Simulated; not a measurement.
In doubt: masses and optical values from hybrid runs of this build are listed as unsure, which bears on the screening that GW takes from such a start.

Rows from a G0W0 calculation on MoSTe/MoSTe (bilayer of trigonal-prismatic sheets) (G0W0 on HSE06, plane waves, PAW; PAW set soft_1; 6×6×1 mesh, 286 empty bands, screening to 45 eV, PAW set soft_1 files), in eV. Spin-orbit coupling is left out.

| row | k | band | start | Σx | Σc at the solution | Vxc |
| --- | --- | --- | --- | --- | --- | --- |
| A | Γ | v1 | -4.169 | -18.851 | 1.037 | -18.325 |
| B | (0.167, 0.167, 0.000) | c1 | -3.139 | -13.084 | -3.098 | -16.809 |
| C | Γ | v2 | -5.189 | -17.931 | 1.169 | -17.193 |
| D | (0.167, 0.167, 0.000) | c2 | -3.010 | -13.460 | -3.141 | -17.270 |
| E | (0.167, 0.167, 0.000) | v1 | -5.173 | -18.827 | 1.437 | -17.921 |
| F | Γ | c1 | -1.510 | -13.546 | -3.604 | -17.781 |

Work out each quasiparticle level and how far it moved.

The quasiparticle equation reads E = start + Σx + Σc(E) − Vxc.

| row | E (eV) | shift (eV) |
| --- | --- | --- |
| A | -3.657 | +0.511 |
| B | -2.512 | +0.627 |
| C | -4.757 | +0.431 |
| D | -2.341 | +0.669 |
| E | -4.642 | +0.531 |
| F | -0.879 | +0.631 |

The gap over the computed points goes from 1.03 eV to 1.15 eV.

Limits: not at the basis limit; coarse mesh for a sheet; no spin-orbit coupling.

Cost of the run (G0W0, HSE06, TeMoS, 6 atoms, k-mesh 6×6×1, cutoff 420 eV, 286 empty bands, screening cutoff 45 eV, contour deformation): 5.9 min of wall time on 8 threads of Arm Neoverse V1, shared host.

[Runs of the session that timed out or met a known fault of the program may be left out.]

[Cells called generated may have been cut or substituted from an entry of the Crystallography Open Database or the Materials Project.]

[Hosts, paths, dates, database ids (printed as entryN), source tags and the programs' standing remarks are cut or masked in the printed files.]
